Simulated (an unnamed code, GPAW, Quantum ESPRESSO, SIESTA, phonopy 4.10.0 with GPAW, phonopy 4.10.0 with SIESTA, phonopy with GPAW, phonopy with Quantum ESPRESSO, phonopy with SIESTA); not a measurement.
# LiOs (Pm-3m): modes at Γ in several programs, part 2 of 2

Is this structure of LiOs (Pm-3m) stable at the zone centre, and do the programs agree?

Quantum ESPRESSO 7.5; DFT LDA, scalar-relativistic, plane waves, JTH PAW pseudopotentials (first level; the others are named where they enter).

So far, highest optical zone-centre mode (no LO-TO term) (cm⁻¹): step 5 (force constants by phonopy, Quantum ESPRESSO LDA (own cell)) 573.

The structure was built from a prototype and need not be the compound's stable phase.

## 7. From forces to phonons, GPAW LDA

Level of this step: DFT LDA, scalar-relativistic, plane waves, GPAW PAW setups (phonopy 4.10.0 with GPAW).

Contents of phonons.py:

```python
import numpy as np
import phonopy

ph = phonopy.load('phonopy_disp.yaml', produce_fc=False, is_nac=False)
f = np.load('forces.npy')
ph.forces = f - f.mean(axis=1, keepdims=True)
ph.produce_force_constants()
ph.symmetrize_force_constants()
ph.run_qpoints([[0, 0, 0]])
print('THz', np.round(ph.qpoints.frequencies[0], 3))
ph.set_irreps([0, 0, 0], degeneracy_tolerance=0.05)
ph.show_irreps()
```

Started as:

```sh
$ python phonons.py
```

Output:

```text
THz [-0.    -0.    -0.    17.482 17.482 17.482]

-------------------------------
  Irreducible representations
-------------------------------
q-point: [0. 0. 0.]
Point group: m-3m
Point group at q-point: m-3m

Original rotation matrices:

     1         2         3         4         5         6
 --------  --------  --------  --------  --------  --------
  1  0  0  -1  0  0   0 -1  0   0  1  0  -1  0  0   1  0  0
  0  1  0   0 -1  0   1  0  0  -1  0  0   0 -1  0   0  1  0
  0  0  1   0  0 -1   0  0  1   0  0 -1   0  0  1   0  0 -1

     7         8         9        10        11        12
 --------  --------  --------  --------  --------  --------
  0  1  0   0 -1  0   1  0  0  -1  0  0   0 -1  0   0  1  0
 -1  0  0   1  0  0   0 -1  0   0  1  0  -1  0  0   1  0  0
  0  0  1   0  0 -1   0  0 -1   0  0  1   0  0 -1   0  0  1

    13        14        15        16        17        18
 --------  --------  --------  --------  --------  --------
 -1  0  0   1  0  0   0  1  0   0 -1  0   0  0  1   0  0 -1
  0  1  0   0 -1  0   1  0  0  -1  0  0   1  0  0  -1  0  0
  0  0 -1   0  0  1   0  0 -1   0  0  1   0  1  0   0 -1  0

    19        20        21        22        23        24
 --------  --------  --------  --------  --------  --------
  0  0  1   0  0 -1   0  0  1   0  0 -1   0  0  1   0  0 -1
  0 -1  0   0  1  0  -1  0  0   1  0  0   0  1  0   0 -1  0
  1  0  0  -1  0  0   0 -1  0   0  1  0  -1  0  0   1  0  0

    25        26        27        28        29        30
 --------  --------  --------  --------  --------  --------
  0  0 -1   0  0  1   0  0 -1   0  0  1   0  0 -1   0  0  1
  1  0  0  -1  0  0   0 -1  0   0  1  0  -1  0  0   1  0  0
  0 -1  0   0  1  0  -1  0  0   1  0  0   0  1  0   0 -1  0

    31        32        33        34        35        36
 --------  --------  --------  --------  --------  --------
  0  0 -1   0  0  1   0  1  0   0 -1  0   1  0  0  -1  0  0
[...]
37        38        39        40        41        42
 --------  --------  --------  --------  --------  --------
[...]
43        44        45        46        47        48
 --------  --------  --------  --------  --------  --------
[...]
Transformation matrix:

 1.000  0.000  0.000
 0.000  1.000  0.000
 0.000  0.000  1.000

Rotation matrices after transformation matrix:

     E         i        C4        S4       C4^2       sgh
 --------  --------  --------  --------  --------  --------
[...]
C4        S4       C4^2       sgh       C2        sgd
 --------  --------  --------  --------  --------  --------
[...]
C4^2       sgh       C2        sgd       C3        S6
 --------  --------  --------  --------  --------  --------
[...]
C2        sgd       C3        S6        C4        S4
 --------  --------  --------  --------  --------  --------
[...]
C3        S6        C2        sgd       C3        S6
 --------  --------  --------  --------  --------  --------
[...]
C4        S4        C3        S6        C4        S4
 --------  --------  --------  --------  --------  --------
[...]
0  1  0   0 -1  0   0  0  1   0  0 -1   0  0  1   0  0 -1
  1  0  0  -1  0  0   1  0  0  -1  0  0   0 -1  0   0  1  0

    C3        S6        C2        sgd       C3        S6
 --------  --------  --------  --------  --------  --------
  0 -1  0   0  1  0  -1  0  0   1  0  0   0 -1  0   0  1  0
  0  0  1   0  0 -1   0  0  1   0  0 -1   0  0 -1   0  0  1
 -1  0  0   1  0  0   0  1  0   0 -1  0   1  0  0  -1  0  0

    C2        sgd       C3        S6        C4        S4
 --------  --------  --------  --------  --------  --------
 -1  0  0   1  0  0   0  1  0   0 -1  0   1  0  0  -1  0  0
  0  0 -1   0  0  1   0  0 -1   0  0  1   0  0 -1   0  0  1
  0 -1  0   0  1  0  -1  0  0   1  0  0   0  1  0   0 -1  0

Character table:

  1 (  -0.000): T1u
    ( 3,   0.0) ( 3, 180.0) ( 1,   0.0) ( 1, 180.0) ( 1, 180.0) ( 1,   0.0)
    ( 1,   0.0) ( 1, 180.0) ( 1, 180.0) ( 1,   0.0) ( 1, 180.0) ( 1,   0.0)
    ( 1, 180.0) ( 1,   0.0) ( 1, 180.0) ( 1,   0.0) ( 0,   0.0) ( 0,   0.0)
    ( 1, 180.0) ( 1,   0.0) ( 0,   0.0) ( 0,   0.0) ( 1,   0.0) ( 1, 180.0)
    ( 0,   0.0) ( 0,   0.0) ( 1, 180.0) ( 1,   0.0) ( 0,   0.0) ( 0,   0.0)
    ( 1,   0.0) ( 1, 180.0) ( 0,   0.0) ( 0,   0.0) ( 1,   0.0) ( 1, 180.0)
    ( 0,   0.0) ( 0,   0.0) ( 1, 180.0) ( 1,   0.0) ( 0,   0.0) ( 0,   0.0)
    ( 1, 180.0) ( 1,   0.0) ( 0,   0.0) ( 0,   0.0) ( 1,   0.0) ( 1, 180.0)

  4 (  17.482): T1u
    ( 3,   0.0) ( 3, 180.0) ( 1,   0.0) ( 1, 180.0) ( 1, 180.0) ( 1,   0.0)
    ( 1,   0.0) ( 1, 180.0) ( 1, 180.0) ( 1,   0.0) ( 1, 180.0) ( 1,   0.0)
    ( 1, 180.0) ( 1,   0.0) ( 1, 180.0) ( 1,   0.0) ( 0,   0.0) ( 0,   0.0)
    ( 1, 180.0) ( 1,   0.0) ( 0,   0.0) ( 0,   0.0) ( 1,   0.0) ( 1, 180.0)
    ( 0,   0.0) ( 0,   0.0) ( 1, 180.0) ( 1,   0.0) ( 0,   0.0) ( 0,   0.0)
    ( 1,   0.0) ( 1, 180.0) ( 0,   0.0) ( 0,   0.0) ( 1,   0.0) ( 1, 180.0)
    ( 0,   0.0) ( 0,   0.0) ( 1, 180.0) ( 1,   0.0) ( 0,   0.0) ( 0,   0.0)
    ( 1, 180.0) ( 1,   0.0) ( 0,   0.0) ( 0,   0.0) ( 1,   0.0) ( 1, 180.0)
```

Numbers from this step:

| Quantity | Value |
| --- | --- |
| highest optical zone-centre mode (no LO-TO term) | 583.1 cm⁻¹ |
| lowest optical zone-centre mode | 583.1 cm⁻¹ |

No LO-TO term; unit eigenvectors of the mass-weighted matrix. The modes at Γ (shares of kinetic energy by element, %):

```
mode  frequency (cm⁻¹)  symmetry  Li %  Os %
   1               0.0       T1u     4    96
   2               0.0       T1u     4    96
   3               0.0       T1u     4    96
   4             583.1       T1u    96     4
   5             583.1       T1u    96     4
   6             583.1       T1u    96     4
```

The highest optical mode goes from 573 cm⁻¹ in the first level to 583 cm⁻¹ in the same cell.

## 8. The two compared: Quantum ESPRESSO LDA JTH PAW 50 (own cell) and GPAW LDA 650

Both runs label their modes, so like is set beside like.

Worked out from the results:

| Property | Result |
| --- | --- |
| root-mean-square difference | 10.11 cm⁻¹ |
| largest difference | 10.11 cm⁻¹ |

Optical modes, paired by symmetry label. Frequencies side by side, by row:

```
q (reciprocal lattice)  mode  Quantum ESPRESSO LDA JTH PAW 50 (own cell) (cm⁻¹)  GPAW LDA 650 (cm⁻¹)
                 0 0 0     4                                                573                583.1
                 0 0 0     5                                                573                583.1
                 0 0 0     6                                                573                583.1
```

The largest difference on the solved modes is 10.1 cm⁻¹, 1.8 % of the first level's highest frequency, on a mode that goes from 573 to 583 cm⁻¹.

## 9. Displaced cells, SIESTA LDA DZP

Strictly confined atomic orbitals (DZP) keep the basis small; forces then carry an error of the basis and a ripple from the real-space grid.

This step: DFT LDA, numerical atomic orbitals (DZP), PseudoDojo norm-conserving pseudopotentials converted to PSML (SIESTA 5.4.2).

Contents of forces.py:

```python
import os
import numpy as np
from ase.io import read, write
from ase.units import Rydberg
from ase.calculators.siesta import Siesta
from ase.calculators.siesta.parameters import Species
from glob import glob

def calculator(label):
    return Siesta(label='siesta', directory=label, command='mpirun -n 4 siesta < PREFIX.fdf > PREFIX.out', xc='PW92', basis_set='DZP',
                  energy_shift=0.01 * Rydberg, mesh_cutoff=800 * Rydberg, spin='non-polarized', pseudo_path=os.path.abspath('pseudo'), symlink_pseudos=True,
                  species=[Species(symbol=e, basis_set='DZP', pseudopotential=e + '.psml') for e in ['Li', 'Os']],
                  fdf_arguments={'kgrid.MonkhorstPack': ['14 0 0 0.0', '0 14 0 0.0', '0 0 14 0.0'], 'SCF.DM.Tolerance': 1e-6, 'MaxSCFIterations': 200, 'SCF.MustConverge': True,
                                 'ElectronicTemperature': '0.1 eV', 'SCF.Mixer.Weight': 0.2, 'SCF.Mixer.History': 8, 'Diag.ParallelOverK': True, 'PAO.Polarization.NonPerturbative': True,
                                 'Grid.CellSampling': ['0.5 0.5 0.0', '0.5 0.0 0.5', '0.0 0.5 0.5']})

forces = []
for name in sorted(glob('POSCAR-*')):
    atoms = read(name, format='vasp')
    atoms.calc = calculator(name.replace('POSCAR', 'disp'))
    forces.append(atoms.get_forces())
    print(name, 'energy', round(atoms.get_potential_energy(), 6), 'eV  largest force', round(float(abs(forces[-1]).max()), 5), 'eV/A', flush=True)
np.save('forces.npy', np.array(forces))
```

Contents of POSCAR:

```
Li Os
 1.0000000000000000
     2.8275849000000006    0.0000000000000000    0.0000000000000000
     0.0000000000000000    2.8275849000000006    0.0000000000000000
     0.0000000000000000    0.0000000000000000    2.8275849000000006
 Li  Os 
   1   1
Direct
  0.0000000000000000  0.0000000000000000  0.0000000000000000
  0.5000000000000000  0.5000000000000000  0.5000000000000000
```

Contents of displace.py:

```python
import phonopy
from phonopy.interface.calculator import read_crystal_structure, write_supercells_with_displacements

cell, info = read_crystal_structure('POSCAR', interface_mode='vasp')
ph = phonopy.Phonopy(cell, supercell_matrix=[1, 1, 1], primitive_matrix='P')
ph.generate_displacements(distance=0.02)
write_supercells_with_displacements('vasp', ph.supercell, ph.supercells_with_displacements)
ph.save('phonopy_disp.yaml')
print(len(ph.supercells_with_displacements), 'displaced supercells of', len(ph.supercell), 'atoms')
```

Started as:

```sh
$ python displace.py
$ python forces.py
```

Output:

```text
POSCAR-001 energy -2946.723216 eV  largest force 0.16132 eV/A
POSCAR-002 energy -2946.723212 eV  largest force 0.16131 eV/A
```

Numbers from this step:

```yaml
net_force_left_over_by_displaced_cell: 3.00e-5, 0.00174 eV/Å
```

The largest force component is 0.16 eV/Å.

## 10. From forces to phonons, SIESTA LDA DZP

phonons.py is that of step 7.

Started as:

```sh
$ python phonons.py
```

Output:

```text
THz [-0.     0.     0.    17.134 17.134 17.134]

-------------------------------
  Irreducible representations
-------------------------------
q-point: [0. 0. 0.]
Point group: m-3m
Point group at q-point: m-3m

Original rotation matrices:

     1         2         3         4         5         6
 --------  --------  --------  --------  --------  --------
  1  0  0  -1  0  0   0 -1  0   0  1  0  -1  0  0   1  0  0
  0  1  0   0 -1  0   1  0  0  -1  0  0   0 -1  0   0  1  0
  0  0  1   0  0 -1   0  0  1   0  0 -1   0  0  1   0  0 -1

     7         8         9        10        11        12
 --------  --------  --------  --------  --------  --------
[...]
13        14        15        16        17        18
 --------  --------  --------  --------  --------  --------
[...]
37        38        39        40        41        42
[...]
43        44        45        46        47        48
[...]
Transformation matrix:

 1.000  0.000  0.000
 0.000  1.000  0.000
 0.000  0.000  1.000

[...]
C4        S4       C4^2       sgh       C2        sgd
[...]
C4^2       sgh       C2        sgd       C3        S6
[...]
C2        sgd       C3        S6        C4        S4
[...]
C3        S6        C2        sgd       C3        S6
[...]
C4        S4        C3        S6        C4        S4
[...]
C3        S6        C2        sgd       C3        S6
 --------  --------  --------  --------  --------  --------
[...]
C2        sgd       C3        S6        C4        S4
 --------  --------  --------  --------  --------  --------
[...]
0  0 -1   0  0  1   0  0 -1   0  0  1   0  0 -1   0  0  1
  0 -1  0   0  1  0  -1  0  0   1  0  0   0  1  0   0 -1  0

Character table:

  1 (  -0.000): T1u
    ( 3,   0.0) ( 3, 180.0) ( 1,   0.0) ( 1, 180.0) ( 1, 180.0) ( 1,   0.0)
    ( 1,   0.0) ( 1, 180.0) ( 1, 180.0) ( 1,   0.0) ( 1, 180.0) ( 1,   0.0)
    ( 1, 180.0) ( 1,   0.0) ( 1, 180.0) ( 1,   0.0) ( 0,   0.0) ( 0,   0.0)
[...]
4 (  17.134): T1u
[...]
( 0,   0.0) ( 0,   0.0) ( 1, 180.0) ( 1,   0.0) ( 0,   0.0) ( 0,   0.0)
    ( 1, 180.0) ( 1,   0.0) ( 0,   0.0) ( 0,   0.0) ( 1,   0.0) ( 1, 180.0)
```

Numbers from this step:

| Property | Result |
| --- | --- |
| highest optical zone-centre mode (no LO-TO term) | 571.5 cm⁻¹ |
| lowest optical zone-centre mode | 571.5 cm⁻¹ |

No LO-TO term; unit eigenvectors of the mass-weighted matrix. Modes at Γ, with each element's share of the kinetic energy:

```
mode  frequency (cm⁻¹)  symmetry  Li %  Os %
   1               0.0       T1u     4    96
   2               0.0       T1u     4    96
   3               0.0       T1u     4    96
   4             571.5       T1u    96     4
   5             571.5       T1u    96     4
   6             571.5       T1u    96     4
```

The highest optical mode goes from 573.0 cm⁻¹ in the first level to 571.5 cm⁻¹ in the same cell.

## 11. The two compared: Quantum ESPRESSO LDA JTH PAW 50 (own cell) and SIESTA LDA DZP

Modes are paired by rank here, not by symmetry.

Worked out from the results:

- root-mean-square difference: 1.49 cm⁻¹
- largest difference: 1.49 cm⁻¹

Mode numbers are those of the first run; the acoustic modes at Γ are left out. Frequencies side by side, by row:

```
q (reciprocal lattice)  mode  Quantum ESPRESSO LDA JTH PAW 50 (own cell) (cm⁻¹)  SIESTA LDA DZP (cm⁻¹)
                 0 0 0     4                                                573                  571.5
                 0 0 0     5                                                573                  571.5
                 0 0 0     6                                                573                  571.5
```

The largest difference on the solved modes is 1.49 cm⁻¹, 0.26 % of the first level's highest frequency.

## 12. All levels side by side

Results are set side by side.

Optical modes at the zone centre, no LO-TO term. Levels:

```
                                     level  volume (Å³/atom)  highest (cm⁻¹)  median (cm⁻¹)  lowest optical (cm⁻¹)  imaginary modes
Quantum ESPRESSO LDA JTH PAW 50 (own cell)              11.3             573            573                    573                0
                              GPAW LDA 650              11.3           583.1          583.1                  583.1                0
                            SIESTA LDA DZP              11.3           571.5          571.5                  571.5                0
```

The highest mode spans 571.5 to 583.1 cm⁻¹ over the rows.

## 13. Outcome

```json
{"space group after relaxation": "Pm-3m", "highest and lowest optical mode, Quantum ESPRESSO LDA JTH PAW 50 (own cell)": "573 and 573 cm⁻¹", "highest and lowest optical mode, GPAW LDA 650": "583 and 583 cm⁻¹", "highest and lowest optical mode, SIESTA LDA DZP": "572 and 572 cm⁻¹", "highest optical zone-centre mode (no LO-TO term) (first level)": "573.0 cm⁻¹"}
```

**Reading.** With Quantum ESPRESSO LDA the optical modes of LiOs at the zone centre lie at 573 cm⁻¹, so it is stable at Γ. In the first level's cell, SIESTA LDA DZP misses Quantum ESPRESSO LDA JTH PAW 50 by 0.26 %, and GPAW LDA 650, the farthest, misses it by 1.8 % of its highest frequency (root mean square). GPAW LDA 650 and SIESTA LDA DZP stand 2.0 % apart by the same measure. Where modes are paired by rank, a crossing of modes can hide larger changes than these shares show. No row of the table has an imaginary mode at the zone centre; other wavevectors were not solved. These are harmonic frequencies at zero temperature: anharmonic shifts and linewidths and thermal expansion are left out. Spin-orbit coupling is left out, which can matter for the heavy elements here. In a metal the frequencies hang on the k mesh and the smearing, most of all near Kohn anomalies. The runs are without spin polarisation, although the cell has an odd electron count or an open d or f shell, so a magnetic state was not tested. The unnamed code's run uses PAW files made for PBE under another functional. The structure is a hypothetical one, built on a prototype. The electrons are smeared by 0.1 eV in the forces, which acts like an electron temperature; in a metal or semimetal, modes can move by several per cent with it and with the k mesh.

[Host names and launcher messages were left out of these logs when they were recorded.]

[Logs are printed without paths, hosts, clocks, repeated set-up lines and the standing remarks that a program may print on its own settings, such as how far it seeks lower states.]

[Hosts, paths, dates, database ids (printed as entryN), source tags and the programs' standing remarks are cut or masked in the printed files.]
